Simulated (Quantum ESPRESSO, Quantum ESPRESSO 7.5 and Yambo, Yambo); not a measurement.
## Converging GW for BP (honeycomb monolayer) in Yambo

What does each rung of G0W0 on BP (honeycomb monolayer) buy?

Method: PBE and many-body steps on it, plane waves, in Quantum ESPRESSO 7.5 and Yambo 5.3.0.

**1. The structure**

The cell holds 2 atoms: 1 B and 1 P. Its edges and angles: a = 3.213 Å, b = 3.213 Å, c = 14.000 Å, α = 90.0°, β = 90.0°, γ = 120.0°. Vacuum lies along c.

The structure was relaxed with PBE. The runs that relaxed it are not among those shown.

**2. Empty states on the mesh, 12×12×1 mesh, 170 bands**

This step: Quantum ESPRESSO 7.5; DFT, PBE, plane waves, norm-conserving pseudopotentials.

The sums over transitions need many empty states on a uniform mesh; this step solves for them.

Contents of pw.in:

```
&control
  calculation = 'nscf'
  prefix = 'x'
  outdir = 'o'
  pseudo_dir = 'pseudo'
/
&system
  ibrav = 0
  nat = 2
  ntyp = 2
  ecutwfc = 68.0
  nbnd = 170
  force_symmorphic = .true.
/
&electrons
  conv_thr = 1e-9
  electron_maxstep = 80
  diago_full_acc = .true.
  diago_thr_init = 5e-6
/
ATOMIC_SPECIES
  B 10.81 B.upf
  P 30.974 P.upf
CELL_PARAMETERS angstrom
  3.2129855102 -0.0000000000 0.0000000000
  -1.6064927551 2.7825270738 0.0000000000
  0.0000000000 0.0000000000 14.0000000000
ATOMIC_POSITIONS crystal
  B 0.3333333333 0.6666666667 0.5000000000
  P 0.6666666667 0.3333333333 0.5000000000
K_POINTS automatic
  12 12 1 0 0 0
```

On the command line:

```
$ OMP_NUM_THREADS=1 mpirun -n 4 pw.x -nk 4 -in pw.in > pw.out
```

Output:

```text
Program PWSCF v.7.5 starts

     This program is part of the open-source Quantum ESPRESSO suite
     for quantum simulation of materials; please cite
         "P. Giannozzi et al., J. Phys.:Condens. Matter 21 395502 (2009);
         "P. Giannozzi et al., J. Phys.:Condens. Matter 29 465901 (2017);
         "P. Giannozzi et al., J. Chem. Phys. 152 154105 (2020);
     in publications or presentations arising from this work. More details at

     Atomic positions and unit cell read from directory:
     o/x.save/

     Message from routine setup:
[...]
k = 0.0000 0.1925 0.0000 (  7968 PWs)   bands (ev):

[...]
34.5393  35.2518  35.7065  35.8499  36.7929  36.8315  37.7640  38.5650
     [... 10 further rows ...]
    67.0693  67.1713  67.4561  67.8420  68.2705  68.2724  68.6397  69.0926
    69.1103  69.1436

          k = 0.0000 0.2887 0.0000 (  8002 PWs)   bands (ev):

     [... further k-points ...]

     highest occupied, lowest unoccupied level (ev):    -2.4907   -1.5921

     XML data file, pseudopotentials, collected wavefunctions

=------------------------------------------------------------------------------=
   JOB DONE.
=------------------------------------------------------------------------------=
```

Wall time 57 s (4 MPI ranks of Arm Neoverse V1, shared host); peak memory 0.68 GiB; 3.8 min of CPU time.

This step gave:

* gap: 0.8986 eV
* k of the valence top: 0.3333, 0.3333, 0
* k of the conduction bottom: 0.3333, 0.3333, 0
* least direct gap: 0.8986 eV
* k points computed: 19
* lowest point of the top converged band, above the valence top: 68.7837 eV

On this mesh the gap is 0.899 eV.

The density comes from a self-consistent run that is not shown.

**3. Conversion and set-up**

This step: Yambo 5.3.0; conversion and set-up on PBE, plane waves, norm-conserving pseudopotentials.

The states are converted to the many-body program's format and the q mesh is built.

On the command line:

```
$ (cd o/x.save; p2y > p2y.log; mv SAVE ../..); yambo > setup.log
```

Output:

```text
 Yambo, version 5.3.0

 [02] CORE Variables Setup
 =========================

  [02.01] Unit cells
  ==================

  Cell kind             :  HCP
  Atoms in the cell     :  B  P
  number of B  atoms    :  1
  number of P  atoms    :  1

  List of atomic masses
  Mass of B     :  10.81000
  Mass of P     :  30.97400

  List of atomic coordinates    : [cc]
  B1       : -0.30358E-09   3.5055       13.228      order 1
  P1       :   3.03583   1.75274  13.22808  order 2

  Alat factors          :   6.07166   5.25821  26.45617 [a.u.]
  Direct lattice volume :  844.6423 [a.u.]
[...]
rlu = crystal or reduced units; cc = cartesian coordinates; iku = interal k-units

 Q [ 1]         [rlu]:  0.000000  0.000000  0.000000
 Q [ 2]         [rlu]: -0.62780E-18  0.83333E-01   0.0000
 Q [ 3]         [rlu]: -0.12556E-17  0.16667       0.0000
[...]
Q [ 8]         [rlu]:  0.083333  0.083333  0.000000
 Q [ 9]         [rlu]:  0.083333  0.166667  0.000000
 Q [10]         [rlu]:  0.083333  0.250000  0.000000
     [... 7 further rows ...]
 Q [18]         [rlu]:  0.250000  0.333333  0.000000
 Q [19]         [rlu]:  0.333333  0.333333  0.000000

  [03.01] X indexes
  =================

   [03.01.01] Sigma indexes
   ========================

 [06] Game Over & Game summary
```

**4. 38 bands, 95.2 eV**

G0W0 replaces the xc potential by the self-energy, built once from these orbitals. Only a window of levels is corrected, while the sums run over the empty bands that the input names.

This step: G0W0 on PBE, plane waves, norm-conserving pseudopotentials.

Contents of gw1.in:

```
HF_and_locXC
gw0
dyson
ppa
em1d
rim_cut
rim_w
RandQpts= 3000000
RandGvec= 100 RL
CUTGeo= "slab z"
RandGvecW= 9 RL
EXXRLvcs= 68 Ry
VXCRLvcs= 272 Ry
Chimod= "HARTREE"
% BndsRnXp
 1 | 38 |
%
NGsBlkXp= 7 Ry
% LongDrXp
 1 | 1 | 0 |
%
% GbndRnge
 1 | 38 |
%
DysSolver= "n"
ExtendOut
PPAPntXp= 27.21138 eV
% QPkrange
 19 | 19 | 3 | 6 |
 1 | 1 | 3 | 6 |
%
```

On the command line:

```
$ OMP_NUM_THREADS=1 mpirun -n 4 yambo -F gw1.in -J gw1 -C gw1 > gw1.log
```

Output:

```text
 Yambo, version 5.3.0

 [02] CORE Variables Setup
 =========================

  [... cell, symmetries and grids as in the set-up ...]

  [02.05] Energies & Occupations
  ==============================

  [X] === General ===
  [X] Electronic Temperature                        :  0.000000  0.000000 [eV K]
  [X] Bosonic    Temperature                        :  0.000000  0.000000 [eV K]
  [X] Finite Temperature mode                       : no
  [X] El. density                                   :  0.63917E+23 [cm-3]
  [X] Fermi Level                                   : -2.490659 [eV]

  [X] === Gaps and Widths ===
  [X] Conduction Band Min                           :  0.898579 [eV]
  [X] Valence Band Max                              :  0.000000 [eV]
  [X] Filled Bands                                  :   4
  [X] Empty Bands                                   :    5  170
  [X] Direct Gap                                    :  0.898579 [eV]
  [X] Direct Gap localized at k                     :  19
  [X] Indirect Gap                                  :  0.898579 [eV]
  [X] Indirect Gap between kpts                     :  19  19
  [X] Last valence band width                       :  2.917401 [eV]
  [X] 1st conduction band width                     :  3.651641 [eV]

 [03] Transferred momenta grid and indexing
 ==========================================

 IBZ Q-points                                      :  19
 BZ  Q-points                                      :  144

 K/Q-points units:
 rlu = crystal or reduced units; cc = cartesian coordinates; iku = interal k-units

 Q [ 1]         [rlu]:  0.000000  0.000000  0.000000
 Q [ 2]         [rlu]: -0.62780E-18  0.83333E-01   0.0000
 Q [ 3]         [rlu]: -0.12556E-17  0.16667       0.0000
 Q [ 4]         [rlu]: -0.18834E-17  0.25000       0.0000
 Q [ 5]         [rlu]: -0.25112E-17  0.33333       0.0000
 Q [ 6]         [rlu]: -0.31390E-17  0.41667       0.0000
 Q [ 7]         [rlu]:  0.37668E-17 -0.50000       0.0000
 Q [ 8]         [rlu]:  0.083333  0.083333  0.000000
 Q [ 9]         [rlu]:  0.083333  0.166667  0.000000
 Q [10]         [rlu]:  0.083333  0.250000  0.000000
     [... 7 further rows ...]
 Q [18]         [rlu]:  0.250000  0.333333  0.000000
 Q [19]         [rlu]:  0.333333  0.333333  0.000000

 [04] Coloumb potential Random Integration (RIM)
 ===============================================

 Performing RIM of v_slab

  [04.01] RIM initialization
  ==========================

  * Diagonal components only detected *

  8 x (sBL volume)        :  0.016315 [a.u.]
  sBZ random points       :  3000000
  Points outside the sBZ  :  24001124
  RL volume               :  0.293675 [a.u.]
  Integrated volume       :  0.293661 [a.u.]

  [04.02] RIM integrals
  =====================

  Gamma point sphere radius             :  0.023381 [a.u.]
  Points outside the sphere             :  2398760
  [Int_sBZ(q=0) 1/q^2]*(Vol_sBZ)^(-1/3) =:  6.912708
                                 should be <:  7.795600

  Summary of Coulomb integrals for non-metallic bands |Q|[au] RIM/Bare

  Q [1] 0.100000E-4 0.886745 * Q [2] 0.099577 0.785437
  Q [8] 0.172473 0.925976 * Q [3] 0.199155 0.951578
  Q [9] 0.263457 0.985185 * Q [4] 0.298732 0.993833
  Q [13] 0.344946 0.999913 * Q [10] 0.359031 1.000986
  Q [5] 0.398309 1.002882 * Q [14] 0.434047 1.003669
  Q [11] 0.456321 1.003866 * Q [6] 0.497887 1.003917
  Q [17] 0.517419 1.003867 * Q [15] 0.526914 1.003811
  Q [12] 0.554423 1.003640 * Q [7] 0.597464 1.003522
  Q [18] 0.605705 1.003277 * Q [16] 0.621860 1.003148
  Q [19] 0.689892 1.002667
  Non-periodic chartesian directions : none
  Optical renormalization            :  26.45617 [au]
  Polarizability dimension           : length

 [05] Coloumb potential CutOffslab
 =================================

 Cut directionsZ
 Slab Cutoff:Z
 Symmetry test passed : yes

 [WARNING] [Xp] User bands 1-38 break level degeneracy

 [06] Dipoles
 ============

  [06.01] Setup: observables and procedures
  =========================================

[...]
<3|nlXC|3> = -16.45009 -0.11291E-16 <3|lXC|3> = -12.01368  0.27099E-30
 <4|nlXC|4> = -11.73466  0.39986E-17 <4|lXC|4> = -10.93654  0.35403E-16
 <5|nlXC|5> = -7.450331 -0.11739E-17 <5|lXC|5> = -10.58602  0.47204E-16
 <6|nlXC|6> = -3.305105  0.33346E-18 <6|lXC|6> = -7.644392 -0.94408E-16

  [08.01] Hartree-Fock occupations report
  =======================================

  [Hartree-Fock] === General ===
  [Hartree-Fock] Electronic Temperature             :  0.000000  0.000000 [eV K]
  [Hartree-Fock] Bosonic    Temperature             :  0.000000  0.000000 [eV K]
  [Hartree-Fock] Finite Temperature mode            : no
  [Hartree-Fock] El. density                        :  0.63917E+23 [cm-3]
  [Hartree-Fock] Fermi Level                        : -2.490659 [eV]

  [Hartree-Fock] === Gaps and Widths ===
  [Hartree-Fock] Conduction Band Min                :  1.352790 [eV]
  [Hartree-Fock] Valence Band Max                   : -0.491525 [eV]
  [Hartree-Fock] Filled Bands                       :   4
  [Hartree-Fock] Empty Bands                        :    5  170
  [Hartree-Fock] Direct Gap                         :  1.844315 [eV]
  [Hartree-Fock] Direct Gap localized at k          :  18
  [Hartree-Fock] Indirect Gap                       :  1.844315 [eV]
  [Hartree-Fock] Indirect Gap between kpts          :  18  18
  [Hartree-Fock] Last valence band width            :  3.864710 [eV]
  [Hartree-Fock] 1st conduction band width          :  4.911260 [eV]

 [09] Dyson equation: Newton solver
 ==================================

  [09.01] RIM-W interpolation
  ===========================

  [WARNING] RIM-W works only for 2D semiconductors with slab cutoff
  Found compatible q grid: 2D
  q_min[ 1 ]:  0.83333E-01  0.73391E-12   0.0000     [rlu]
   0.083333  0.041667  0.000000 [iku]
  q_min[ 2 ]:  0.62780E-18  0.83333E-01   0.0000     [rlu]
   0.62780E-18  0.83333E-01   0.0000     [iku]
  G-vectors :   9
  G-vectors loaded:   63
  Number of interpolated frequencies:  2

  Evaluating coefficients q = 0
  Evaluating coefficients q = 0

  [09.02] RIM-W integrals
  =======================

  8 x (sBL volume)        :  0.016315 [a.u.]
  sBZ random points       :  3000000
  Points outside the sBZ  :  24001124
  RL volume               :  0.293675 [a.u.]
  Integrated volume       :  0.293661 [a.u.]

  [09.03] RIM integrals
  =====================

  Comparison between head Wc = W - v averages: < Wc > [au] RIM-W/RIM

   < -Wc [Q = 1] > 0.194862E-1 0.291818E-4 * < -Wc [Q = 2] > 0.004500 0.004431
   < -Wc [Q = 3] > 0.001051 0.001037 * < -Wc [Q = 4] > 0.385177E-3 0.381491E-3
   < -Wc [Q = 5] > 0.179361E-3 0.178209E-3 * < -Wc [Q = 6] > 0.969570E-4 0.965114E-4
   < -Wc [Q = 7] > 0.578216E-4 0.576140E-4 * < -Wc [Q = 8] > 0.001461 0.001438
   < -Wc [Q = 9] > 0.529155E-3 0.523167E-3 * < -Wc [Q = 10] > 0.236516E-3 0.234758E-3
   < -Wc [Q = 11] > 0.123452E-3 0.122829E-3 * < -Wc [Q = 12] > 0.716586E-4 0.713914E-4
   < -Wc [Q = 13] > 0.261929E-3 0.259740E-3 * < -Wc [Q = 14] > 0.141007E-3 0.140204E-3
   < -Wc [Q = 15] > 0.826681E-4 0.823472E-4 * < -Wc [Q = 16] > 0.517801E-4 0.516366E-4
   < -Wc [Q = 17] > 0.867615E-4 0.863931E-4 * < -Wc [Q = 18] > 0.558384E-4 0.556768E-4
   < -Wc [Q = 19] > 0.384936E-4 0.384161E-4

  Comparison between head Wc = W - v averages: < Wc > [au] RIM-W/RIM

   < -Wc [G = 1,G`=0] > 0.194862E-1 0.291818E-4 * < -Wc [G = 2,G`=0] >-0.775854E-3  0.00000
   < -Wc [G = 3,G`=0] >-0.775854E-3  0.00000 * < -Wc [G = 4,G`=0] > 0.320789E-4  0.00000
   < -Wc [G = 5,G`=0] > 0.320789E-4  0.00000 * < -Wc [G = 6,G`=0] >-0.135345E-4  0.00000
   < -Wc [G = 7,G`=0] >-0.135345E-4  0.00000 * < -Wc [G = 8,G`=0] >-0.201739E-5  0.00000
   < -Wc [G = 9,G`=0] >-0.201739E-5  0.00000

 [10] G0W0 (W PPA)
 =================

 [  GW  ] Bands range     :    1   38
 [GW/PPA] G damping       :  0.100000 [eV]

 QP @ state[ 1 ] K range:  1  1
 QP @ state[ 1 ] b range:   3   6
 QP @ state[ 2 ] K range:  19  19
 QP @ state[ 2 ] b range:   3   6

  Sc/G bands                                       :    1   38
  Sc/G damping                                     :  0.100000 ev
  Sc bands terminator                              : no
  Sx RL components                                 :   7923

  QP @ state[ 1 ] K range                          :  1  1
  QP @ state[ 1 ] b range                          :   3   6
  QP @ state[ 2 ] K range                          :  19  19
  QP @ state[ 2 ] b range                          :   3   6
  GF energies kind                                 : Perdew, Burke & Ernzerhof(X)+Perdew, Burke & Ernzerhof(C)
  GF WF`s kind                                     : Perdew, Burke & Ernzerhof(X)+Perdew, Burke & Ernzerhof(C)
  Xs energies kind                                 : Perdew, Burke & Ernzerhof(X)+Perdew, Burke & Ernzerhof(C)
  Xs WF`s kind                                     : Perdew, Burke & Ernzerhof(X)+Perdew, Burke & Ernzerhof(C)

 [14] Game Over & Game summary
```

Numbers from this step:

```
G0W0 gap on the points computed              : 1.940 eV
starting gap on the mesh                     : 0.8986 eV
k of the valence top                         : 0.3333, 0.3333, 0
k of the conduction bottom                   : 0.3333, 0.3333, 0
least direct G0W0 gap on the computed points : 1.940 eV
Z at the valence top                         : 0.7357
Z at the conduction bottom                   : 0.7377
```

The gap on the mesh goes from 0.90 eV to 1.94 eV, a correction of +1.04 eV.

(Continued in part 2 of 2.)

[Paths, hosts, dates, memory and timing lines, banners, echoed tables and standing remarks are left out of the program output.]

[Logs are printed without paths, hosts, clocks, repeated set-up lines and the standing remarks that a program may print on its own settings, such as how far it seeks lower states.]

[Runs of the session that timed out or met a known fault of the program may be left out.]

[Hosts, paths, dates, database ids (printed as entryN), source tags and the programs' standing remarks are cut or masked in the printed files.]
